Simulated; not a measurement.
# C on Ca(110): change of the work function, part 2 of 5

How does C on the longbridge site change the work function of Ca(110) as the layer fills?

Plane-wave DFT, PBE, built-in PAW (the session's first sound run).

So far, work function, upper face (eV): step 2 (the clean slab) 2.83.

In doubt: Bader basins on short bonds can need a finer grid, which would bear on Bader charges.

### 3. The covered slab, k-mesh 2×3×1, coverage 0.111 ML

System of this step: Ca45C (C/Ca(110)). The cell holds 46 atoms: 45 Ca and 1 C. Its edges and angles: a = 16.740 Å, b = 11.837 Å, c = 26.173 Å, α = 90.0°, β = 90.0°, γ = 90.0°. Vacuum lies along c.

The clean slab as it ended is repeated in the plane and the adsorbate is set on one face; the cell's size fixes the coverage, and the k-mesh shrinks with it to keep the sampling density about even. Adsorbate and upper layers relax, since the dipole depends on the height.

input.yaml reads:

```yaml
crystal:
  lattice:
    - [16.74, 0.0, 0.0]
    - [0.0, 11.836967517, 0.0]
    - [0.0, 0.0, 26.1727890428]
  atoms:
    - { symbol: Ca, position: [0.0, 0.0, 0.3438685875] }
    - { symbol: Ca, position: [0.1666666667, 0.1666666667, 0.4192456486] }
    - { symbol: Ca, position: [0.0, 0.0, 0.4915051857] }
    - { symbol: Ca, position: [0.1666666667, 0.1666666667, 0.5654441803] }
    - { symbol: Ca, position: [0.0, 0.0, 0.637027602] }
    - { symbol: Ca, position: [0.0, 0.3333333333, 0.3438685875] }
    - { symbol: Ca, position: [0.1666666667, 0.5, 0.4192456486] }
    - { symbol: Ca, position: [0.0, 0.3333333333, 0.4915051857] }
    - { symbol: Ca, position: [0.1666666667, 0.5, 0.5654441803] }
    - { symbol: Ca, position: [0.0, 0.3333333333, 0.637027602] }
    - { symbol: Ca, position: [0.0, 0.6666666667, 0.3438685875] }
    - { symbol: Ca, position: [0.1666666667, 0.8333333333, 0.4192456486] }
    - { symbol: Ca, position: [0.0, 0.6666666667, 0.4915051857] }
    - { symbol: Ca, position: [0.1666666667, 0.8333333333, 0.5654441803] }
    - { symbol: Ca, position: [0.0, 0.6666666667, 0.637027602] }
    - { symbol: Ca, position: [0.3333333333, 0.0, 0.3438685875] }
    - { symbol: Ca, position: [0.5, 0.1666666667, 0.4192456486] }
    - { symbol: Ca, position: [0.3333333333, 0.0, 0.4915051857] }
    - { symbol: Ca, position: [0.5, 0.1666666667, 0.5654441803] }
    - { symbol: Ca, position: [0.3333333333, 0.0, 0.637027602] }
    - { symbol: Ca, position: [0.3333333333, 0.3333333333, 0.3438685875] }
    - { symbol: Ca, position: [0.5, 0.5, 0.4192456486] }
    - { symbol: Ca, position: [0.3333333333, 0.3333333333, 0.4915051857] }
    - { symbol: Ca, position: [0.5, 0.5, 0.5654441803] }
    - { symbol: Ca, position: [0.3333333333, 0.3333333333, 0.637027602] }
    - { symbol: Ca, position: [0.3333333333, 0.6666666667, 0.3438685875] }
    - { symbol: Ca, position: [0.5, 0.8333333333, 0.4192456486] }
    - { symbol: Ca, position: [0.3333333333, 0.6666666667, 0.4915051857] }
    - { symbol: Ca, position: [0.5, 0.8333333333, 0.5654441803] }
    - { symbol: Ca, position: [0.3333333333, 0.6666666667, 0.637027602] }
    - { symbol: Ca, position: [0.6666666667, 0.0, 0.3438685875] }
    - { symbol: Ca, position: [0.8333333333, 0.1666666667, 0.4192456486] }
    - { symbol: Ca, position: [0.6666666667, 0.0, 0.4915051857] }
    - { symbol: Ca, position: [0.8333333333, 0.1666666667, 0.5654441803] }
    - { symbol: Ca, position: [0.6666666667, 0.0, 0.637027602] }
    - { symbol: Ca, position: [0.6666666667, 0.3333333333, 0.3438685875] }
    - { symbol: Ca, position: [0.8333333333, 0.5, 0.4192456486] }
    - { symbol: Ca, position: [0.6666666667, 0.3333333333, 0.4915051857] }
    - { symbol: Ca, position: [0.8333333333, 0.5, 0.5654441803] }
    - { symbol: Ca, position: [0.6666666667, 0.3333333333, 0.637027602] }
    - { symbol: Ca, position: [0.6666666667, 0.6666666667, 0.3438685875] }
    - { symbol: Ca, position: [0.8333333333, 0.8333333333, 0.4192456486] }
    - { symbol: Ca, position: [0.6666666667, 0.6666666667, 0.4915051857] }
    - { symbol: Ca, position: [0.8333333333, 0.8333333333, 0.5654441803] }
    - { symbol: Ca, position: [0.6666666667, 0.6666666667, 0.637027602] }
    - { symbol: C, position: [0.1666666667, 0.0, 0.6561314125] }
kpoints:
  mp_grid: { grid: [2, 3, 1] }
hamiltonian:
  xc: pbe
scf:
  occupations: { method: fermi_dirac, width: 0.1 }
  convergence: { dr2_threshold: 1.0e-08 }
efield:
  axis: 3
  dipole_correction: true
  ramp_position: 0.97
  ramp_width: 0.06
relax:
  f_tol: 0.02
  max_steps: 60
  constraints:
    - { sites: [0, 1, 5, 6, 10, 11, 15, 16, 20, 21, 25, 26, 30, 31, 35, 36, 40, 41] }
output:
  bader: true
  write_potential: true
  write_density: true
  volumetric_format: npy
```

The run is started by

```
> dft run input.yaml --threads 4 --pin off --max-ram 12288MiB --backend cpu --events-out ev --progress --plain --runs-dir out
```

Numbers of over 12 decimals in the logs are rounded to 6 here.

What it wrote:

```text
[...]
Crystal: 46 atoms, lattice volume = 5186.160 Å³
Basis set: ecut = 420 eV, 101371 PW (Γ), exchange–correlation on 240×160×360 points (8 copies of the dense FFT grid, shifted against one another)
Bands: 273, of which v1, the nominal top of the filled ones, is band 227 counted from 1 (226 counted from 0)
Symmetry: 4 space group operations
[...]
k-points: 4 of 6
[...]
SCF iter   1: F=—  HF=-81993.979604 eV  |F-HF|=—  |Δ(HF+E_count)|=         —  Δρ=1.54e-3  dr2=2.66e0  ethr=1.77e-3  p=-0.302 e·Å  D=-1.06e-2 V/Å  ΔV_dip=0.28 eV  dr2_dipole=2.36e-1  V_vac-E_F(+/−)=2.82/2.54 eV  ⟨swp⟩=21.0  Hψ=7761  notcnv=0
[...]
SCF iter  10: F=-81993.858235 eV  HF=-81993.858235 eV  |F-HF|=5.38e-10  |Δ(HF+E_count)|=   2.00e-7  Δρ=1.44e-7  dr2=4.91e-9  ethr=2.20e-12  p=-0.145 e·Å  D=-5.07e-3 V/Å  ΔV_dip=0.13 eV  dr2_dipole=1.68e-10  V_vac-E_F(+/−)=2.95/2.82 eV  ⟨swp⟩=19.8  Hψ=10624  notcnv=0
SCF 1 converged in 10 iterations: F = -81993.858235 eV  dr2 = 4.91e-9
[...]
relax step   1: F+E_penalty+E_count = -81993.85823480 eV  Δ(F+E_penalty+E_count) = +0.000e0 eV  max|allowed force component| = 1.915e0 eV/Å  Δτ_max = 0.0000 Å  (10 SCF iters, accepted)
[...]
SCF iter   1: F=—  HF=-81994.840510 eV  |F-HF|=—  |Δ(HF+E_count)|=         —  Δρ=3.79e-3  dr2=3.12e0  ethr=4.80e-4  p=-0.145 e·Å  D=-5.07e-3 V/Å  ΔV_dip=0.13 eV  dr2_dipole=6.85e-2  V_vac-E_F(+/−)=2.96/2.82 eV  ⟨swp⟩=1.0  Hψ=3306  notcnv=0
[...]
eigensolver tolerance schedule calibrated: the retry pair's looser diagonalisation under-reported the residual by θ = 0.30 (0.37/decade); ethr = c·dr2/N_el runs at the constant in force after the calibration composes with the one it found (an armed cap, an earlier calibration), c = 7.2e-3
[...]
SCF iter   2: F=—  HF=-81994.628203 eV  |F-HF|=—  |Δ(HF+E_count)|=   2.12e-1  Δρ=1.52e-3  dr2=5.61e-1  ethr=4.97e-5  p=-0.100 e·Å  D=-3.50e-3 V/Å  ΔV_dip=0.09 eV  dr2_dipole=2.91e-2  V_vac-E_F(+/−)=2.90/2.81 eV  ⟨swp⟩=4.5  Hψ=2141  notcnv=0
[...]
SCF iter  10: F=-81994.617867 eV  HF=-81994.617867 eV  |F-HF|=1.37e-9  |Δ(HF+E_count)|=   6.93e-9  Δρ=1.62e-7  dr2=4.31e-9  ethr=1.00e-12  p=-0.105 e·Å  D=-3.67e-3 V/Å  ΔV_dip=0.10 eV  dr2_dipole=6.47e-11  V_vac-E_F(+/−)=2.91/2.82 eV  ⟨swp⟩=14.0  Hψ=9589  notcnv=0
SCF 2 converged in 10 iterations: F = -81994.617867 eV  dr2 = 4.31e-9
[...]
relax step   2: F+E_penalty+E_count = -81994.61786652 eV  Δ(F+E_penalty+E_count) = -7.596e-1 eV  max|allowed force component| = 1.876e0 eV/Å  Δτ_max = 0.1992 Å  (10 SCF iters, accepted)
[...]
SCF iter  10: F=-81995.335521 eV  HF=-81995.335521 eV  |F-HF|=2.40e-9  |Δ(HF+E_count)|=   2.05e-9  Δρ=1.74e-7  dr2=5.54e-9  ethr=1.00e-12  p=-0.064 e·Å  D=-2.24e-3 V/Å  ΔV_dip=0.06 eV  dr2_dipole=1.19e-9  V_vac-E_F(+/−)=2.87/2.82 eV  ⟨swp⟩=12.2  Hψ=8800  notcnv=0
SCF 3 converged in 10 iterations: F = -81995.335521 eV  dr2 = 5.54e-9
relax step   3: F+E_penalty+E_count = -81995.33552080 eV  Δ(F+E_penalty+E_count) = -7.177e-1 eV  max|allowed force component| = 1.592e0 eV/Å  Δτ_max = 0.1963 Å  (10 SCF iters, accepted)
[...]
relax step   4: F+E_penalty+E_count = -81995.80244343 eV  Δ(F+E_penalty+E_count) = -4.669e-1 eV  max|allowed force component| = 8.368e-1 eV/Å  Δτ_max = 0.1970 Å  (10 SCF iters, accepted)
[...]
relax step   5: F+E_penalty+E_count = -81996.04371236 eV  Δ(F+E_penalty+E_count) = -2.413e-1 eV  max|allowed force component| = 4.540e-1 eV/Å  Δτ_max = 0.2000 Å  (9 SCF iters, accepted)
[...]
relax step   6: F+E_penalty+E_count = -81996.15406353 eV  Δ(F+E_penalty+E_count) = -1.104e-1 eV  max|allowed force component| = 3.656e-1 eV/Å  Δτ_max = 0.1926 Å  (10 SCF iters, accepted)
[...]
relax step   7: F+E_penalty+E_count = -81996.17677802 eV  Δ(F+E_penalty+E_count) = -2.271e-2 eV  max|allowed force component| = 1.470e-1 eV/Å  Δτ_max = 0.1921 Å  (9 SCF iters, accepted)
[...]
relax step   8: F+E_penalty+E_count = -81996.19664260 eV  Δ(F+E_penalty+E_count) = -1.986e-2 eV  max|allowed force component| = 3.164e-2 eV/Å  Δτ_max = 0.1295 Å  (9 SCF iters, accepted)
[...]
relax step   9: F+E_penalty+E_count = -81996.20218538 eV  Δ(F+E_penalty+E_count) = -5.543e-3 eV  max|allowed force component| = 1.909e-2 eV/Å  Δτ_max = 0.1082 Å  (9 SCF iters, accepted)
SCF iter   1: F=—  HF=-81996.205477 eV  |F-HF|=—  |Δ(HF+E_count)|=         —  Δρ=2.65e-4  dr2=1.23e-2  ethr=2.44e-5  p=0.067 e·Å  D=2.33e-3 V/Å  ΔV_dip=-0.06 eV  dr2_dipole=1.41e-4  V_vac-E_F(+/−)=2.75/2.81 eV  ⟨swp⟩=3.2  Hψ=1837  notcnv=0
[...]
SCF iter   8: F=-81996.202735 eV  HF=-81996.202735 eV  |F-HF|=5.40e-9  |Δ(HF+E_count)|=   1.77e-8  Δρ=3.50e-7  dr2=9.42e-9  ethr=2.20e-12  p=0.066 e·Å  D=2.31e-3 V/Å  ΔV_dip=-0.06 eV  dr2_dipole=4.64e-10  V_vac-E_F(+/−)=2.75/2.81 eV  ⟨swp⟩=12.8  Hψ=8296  notcnv=0
SCF 10 converged in 8 iterations: F = -81996.202735 eV  dr2 = 9.42e-9
relax step  10: F+E_penalty+E_count = -81996.20273517 eV  Δ(F+E_penalty+E_count) = -5.498e-4 eV  max|allowed force component| = 3.556e-3 eV/Å  Δτ_max = 0.0296 Å  (8 SCF iters, accepted)
NSCF: frozen V_eff on 4 k-points
[...]
WARN: The output density's exchange-correlation potential varies sharply where the density is thin. Do not read a vacuum level from v_tot or v_xc, or from such a field of the output density. On a cell that repeats whose density bears no net charge and no dipole along the vacuum's axis use v_es (v_loc + v_h of the components); under efield.dipole_correction with no amplitude use v_es + v_field, which holds any externa [...]
SCF converged after 8 iterations
Free energy (F): -81996.202735 eV
[...]
Internal energy: -81994.135131 eV  (E = F + TS)
E sigma→0 (E₀):  -81995.168933 eV
Entropy (-TS):   -2.067604 eV (-44.948 meV/atom)
Fermi energy:    0.155394 eV
Dipole field:    D = 0.002308 V/Å  (p = 0.066156 e·Å, saw-weighted, corrected)
Work function:   Φ+ = 2.7538 eV   Φ− = 2.8142 eV
[...]
--- Forces (eV/Å), atoms counted from 1 ---
  atom   1  Ca     0.00704778     0.00000000     0.12907180
  atom   2  Ca    -0.00000000     0.05716806    -0.18801338
  atom   3  Ca     0.00254760     0.00000000     0.00012400
  atom   4  Ca     0.00000000     0.00281222    -0.00159493
  atom   5  Ca    -0.00077962     0.00000000     0.00167803
  atom   6  Ca    -0.00135190     0.01596573     0.07508202
  atom   7  Ca     0.00000000     0.00000000    -0.06230706
  atom   8  Ca     0.00108394    -0.00065664    -0.00002354
  atom   9  Ca     0.00000000     0.00000000    -0.00115379
  atom  10  Ca    -0.00355615    -0.00127430     0.00010187
  atom  11  Ca    -0.00135190    -0.01596573     0.07508202
  atom  12  Ca    -0.00000000    -0.05716806    -0.18801338
  atom  13  Ca     0.00108394     0.00065664    -0.00002354
  atom  14  Ca     0.00000000    -0.00281222    -0.00159493
  atom  15  Ca    -0.00355615     0.00127430     0.00010187
  atom  16  Ca    -0.00704778     0.00000000     0.12907180
  atom  17  Ca    -0.01157400    -0.02701721    -0.04250760
  atom  18  Ca    -0.00254760     0.00000000     0.00012400
  atom  19  Ca     0.00072547    -0.00110062    -0.00021448
  atom  20  Ca     0.00077962     0.00000000     0.00167803
  atom  21  Ca     0.00135190     0.01596573     0.07508202
  atom  22  Ca     0.03826740     0.00000000    -0.10358077
  atom  23  Ca    -0.00108394    -0.00065664    -0.00002354
  atom  24  Ca     0.00085637     0.00000000    -0.00080199
  atom  25  Ca     0.00355615    -0.00127430     0.00010187
  atom  26  Ca     0.00135190    -0.01596573     0.07508202
  atom  27  Ca    -0.01157400     0.02701721    -0.04250760
  atom  28  Ca    -0.00108394     0.00065664    -0.00002354
  atom  29  Ca     0.00072547     0.00110062    -0.00021448
  atom  30  Ca     0.00355615     0.00127430     0.00010187
  atom  31  Ca     0.00000000     0.00000000     0.09384404
  atom  32  Ca     0.01157400    -0.02701721    -0.04250760
  atom  33  Ca     0.00000000     0.00000000    -0.00098560
  atom  34  Ca    -0.00072547    -0.00110062    -0.00021448
  atom  35  Ca     0.00000000     0.00000000     0.00034981
  atom  36  Ca     0.00000000    -0.00663429     0.08297398
  atom  37  Ca    -0.03826740     0.00000000    -0.10358077
  atom  38  Ca     0.00000000    -0.00031153    -0.00052350
  atom  39  Ca    -0.00085637     0.00000000    -0.00080199
  atom  40  Ca     0.00000000    -0.00000603     0.00075640
  atom  41  Ca     0.00000000     0.00663429     0.08297398
  atom  42  Ca     0.01157400     0.02701721    -0.04250760
  atom  43  Ca     0.00000000     0.00031153    -0.00052350
  atom  44  Ca    -0.00072547     0.00110062    -0.00021448
  atom  45  Ca     0.00000000     0.00000603     0.00075640
  atom  46  C      0.00000000     0.00000000     0.00038431
  max |Σ_I F_I| component: 6.41e-5 eV/Å
--- Band table (eV) ---
  k-point 0: bands = [... 223 lower, 0.0635, 0.1346, 0.1428, 0.1518, 0.1801, 0.1839, 0.2068, 0.2805, ... 42 higher]
  k-point 1: bands = [... 223 lower, 0.0576, 0.0686, 0.1132, 0.2118, 0.2195, 0.2261, 0.2522, 0.2955, ... 42 higher]
  k-point 2: bands = [... 223 lower, 0.1513, 0.1523, 0.2072, 0.2169, 0.2201, 0.2281, 0.2361, 0.2628, ... 42 higher]
  k-point 3: bands = [... 223 lower, 0.0248, 0.0897, 0.0924, 0.1006, 0.1289, 0.1482, 0.1830, 0.1951, ... 42 higher]
--- Relaxed structure (10 steps of the walk, 10 accepted, 0 SCFs on fresh bases) ---
  F+E_penalty+E_count = -81996.20273517 eV   max|allowed force component| = 3.556e-3 eV/Å
  atoms:
    - { symbol: Ca, position: [1.666665959832375e-11, 0.0, 0.343869] }
    - { symbol: Ca, position: [0.166667, 0.1666666667, 0.419246] }
    - { symbol: Ca, position: [0.00339244, 0.0, 0.493824] }
    - { symbol: Ca, position: [0.166667, 0.173035, 0.564320] }
    - { symbol: Ca, position: [0.039930, 0.0, 0.639613] }
    - { symbol: Ca, position: [1.666665959832375e-11, 0.3333333333, 0.343869] }
    - { symbol: Ca, position: [0.166667, 0.5, 0.419246] }
    - { symbol: Ca, position: [-0.00190501, 0.335189, 0.491240] }
    - { symbol: Ca, position: [0.166667, 0.5, 0.566063] }
    - { symbol: Ca, position: [-0.0032785, 0.337618, 0.637789] }
    - { symbol: Ca, position: [1.666665959832375e-11, 0.6666666667, 0.343869] }
    - { symbol: Ca, position: [0.166667, 0.833333, 0.419246] }
    - { symbol: Ca, position: [-0.00190501, 0.664811, 0.491240] }
    - { symbol: Ca, position: [0.166667, 0.826965, 0.564320] }
    - { symbol: Ca, position: [-0.0032785, 0.662382, 0.637789] }
    - { symbol: Ca, position: [0.333333, 0.0, 0.343869] }
    - { symbol: Ca, position: [0.500000, 0.1666666667, 0.419246] }
    - { symbol: Ca, position: [0.329941, 0.0, 0.493824] }
    - { symbol: Ca, position: [0.497192, 0.164547, 0.567005] }
    - { symbol: Ca, position: [0.293404, 0.0, 0.639613] }
    - { symbol: Ca, position: [0.333333, 0.3333333333, 0.343869] }
    - { symbol: Ca, position: [0.500000, 0.5, 0.419246] }
    - { symbol: Ca, position: [0.335238, 0.335189, 0.491240] }
    - { symbol: Ca, position: [0.502102, 0.5, 0.565679] }
    - { symbol: Ca, position: [0.336612, 0.337618, 0.637789] }
    - { symbol: Ca, position: [0.333333, 0.6666666667, 0.343869] }
    - { symbol: Ca, position: [0.500000, 0.833333, 0.419246] }
    - { symbol: Ca, position: [0.335238, 0.664811, 0.491240] }
    - { symbol: Ca, position: [0.497192, 0.835453, 0.567005] }
    - { symbol: Ca, position: [0.336612, 0.662382, 0.637789] }
    - { symbol: Ca, position: [0.666667, 0.0, 0.343869] }
    - { symbol: Ca, position: [0.833333, 0.1666666667, 0.419246] }
    - { symbol: Ca, position: [0.666667, 0.0, 0.492549] }
    - { symbol: Ca, position: [0.836142, 0.164547, 0.567005] }
    - { symbol: Ca, position: [0.666667, 0.0, 0.637351] }
    - { symbol: Ca, position: [0.666667, 0.3333333333, 0.343869] }
    - { symbol: Ca, position: [0.833333, 0.5, 0.419246] }
    - { symbol: Ca, position: [0.666667, 0.331784, 0.491777] }
    - { symbol: Ca, position: [0.831232, 0.5, 0.565679] }
    - { symbol: Ca, position: [0.666667, 0.332291, 0.637432] }
    - { symbol: Ca, position: [0.666667, 0.6666666667, 0.343869] }
    - { symbol: Ca, position: [0.833333, 0.833333, 0.419246] }
    - { symbol: Ca, position: [0.666667, 0.668216, 0.491777] }
    - { symbol: Ca, position: [0.836142, 0.835453, 0.567005] }
    - { symbol: Ca, position: [0.666667, 0.667709, 0.637432] }
    - { symbol: C, position: [0.166667, 0.0, 0.605383] }
--- Bader charges: 46 sites ---
  site symbol  charge [e]  shift [e]
     0     Ca     -0.2664     0.0000
     1     Ca      0.0240     0.0000
     2     Ca      0.1502     0.0000
     3     Ca      0.9601     0.0004
     4     Ca      0.9168     0.0005
     5     Ca     -0.3598     0.0000
     6     Ca      0.1421     0.0000
     7     Ca      0.2929     0.0000
     8     Ca      0.1118     0.0000
     9     Ca     -0.5597     0.0000
    10     Ca     -0.3598     0.0000
    11     Ca      0.0241     0.0000
    12     Ca      0.2929     0.0000
    13     Ca      0.9601     0.0004
    14     Ca     -0.5597     0.0000
    15     Ca     -0.2664     0.0000
    16     Ca      0.2339     0.0000
    17     Ca      0.1502     0.0000
    18     Ca      0.1632     0.0000
    19     Ca      0.9168     0.0005
    20     Ca     -0.3598     0.0000
    21     Ca      0.1293     0.0000
    22     Ca      0.2929     0.0000
    23     Ca      0.3275     0.0000
    24     Ca     -0.5597     0.0000
    25     Ca     -0.3598     0.0000
    26     Ca      0.2339     0.0000
    27     Ca      0.2929     0.0000
    28     Ca      0.1632     0.0000
    29     Ca     -0.5597     0.0000
    30     Ca     -0.3547     0.0000
    31     Ca      0.2339     0.0000
    32     Ca      0.3215     0.0000
    33     Ca      0.1632     0.0000
    34     Ca     -0.5264     0.0000
    35     Ca     -0.3559     0.0000
    36     Ca      0.1293     0.0000
    37     Ca      0.3206     0.0000
    38     Ca      0.3275     0.0000
    39     Ca     -0.3955     0.0000
    40     Ca     -0.3559     0.0000
    41     Ca      0.2339     0.0000
    42     Ca      0.3206     0.0000
    43     Ca      0.1632     0.0000
    44     Ca     -0.3955     0.0000
    45      C     -2.3975     0.0017
  estimated error of the sums over rays = 7.0e-4 e
```

It took 35 min on 4 threads of Arm Neoverse V2, shared host; peak memory 8.3 GiB; 2.3 h of CPU time.

Step by step:

```csv
step,energy less that of the first step (eV),largest force component (eV/Å)
1,0.0000,1.9147
2,-0.7596,1.8760
3,-1.4773,1.5921
4,-1.9442,0.8368
5,-2.1855,0.4540
6,-2.2958,0.3656
7,-2.3185,0.1470
8,-2.3384,0.0316
9,-2.3439,0.0191
10,-2.3445,0.0036
```

The run keeps the 4 symmetry operations that it works with, so distortions that break them were not tested.

The atoms that moved most (Å):

```csv
atom,dx,dy,dz,length
C46,0.000,0.000,-1.328,1.328
Ca5,0.668,0.000,0.068,0.672
Ca20,-0.668,0.000,0.068,0.672
Ca3,0.057,0.000,0.061,0.083
Ca18,-0.057,0.000,0.061,0.083
Ca4,0.000,0.075,-0.029,0.081
Ca14,0.000,-0.075,-0.029,0.081
Ca25,0.055,0.051,0.020,0.077
```

This step gave:

- energy at zero smearing: -81995.1689 eV
- work function, upper face: 2.754 eV
- work function, lower face: 2.814 eV
- dipole along the normal: 0.06616 e·Å
- step between the vacuum levels: -0.06041 eV

Running mean over 1.973 Å of the planar mean; the ramp of the sawtooth is left out. Electron's electrostatic potential energy less the Fermi level against z:

z (Å), electron's electrostatic potential energy less the Fermi level (eV) and a bar from the least value:
```
        4       2.81 ##############################
        5       2.79 ##############################
        6       2.69 #############################
        7       2.15 ###########################
        8      -0.39 ##############
        9      -2.79 ##
       10      -2.93 ##
       11      -2.86 ##
       12      -3.04 #
       13      -2.90 ##
       14      -2.88 ##
       15      -2.97 ##
       16      -3.30 
       17      -2.44 ####
       18       0.70 ####################
       19       2.36 ############################
       20       2.68 #############################
       21       2.74 ##############################
       22       2.75 ##############################
       23       2.75 ##############################
```

The relaxation took 10 steps and lowered the energy by 2.3 eV; the largest force on the free atoms ends at 0.0036 eV/Å.

The covered face has 2.75 eV, -0.08 eV against the clean one; the bare back face has moved by -0.01 eV, a measure of how thin the slab is. The added atoms end 0.9 Å under the highest substrate atom on average, so this is no overlayer any more.

(Part 2 of 5 ends here.)

[Logs are printed without paths, hosts, clocks, repeated set-up lines and the standing remarks that a program may print on its own settings, such as how far it seeks lower states.]

[Hosts, paths, dates, database ids (printed as entryN), source tags and the programs' standing remarks are cut or masked in the printed files.]

[Maps of the electrostatic potential energy from the program leave out the sawtooth potential of an applied field or a dipole correction, so their vacuum need not be flat; planar profiles and work functions include it.]
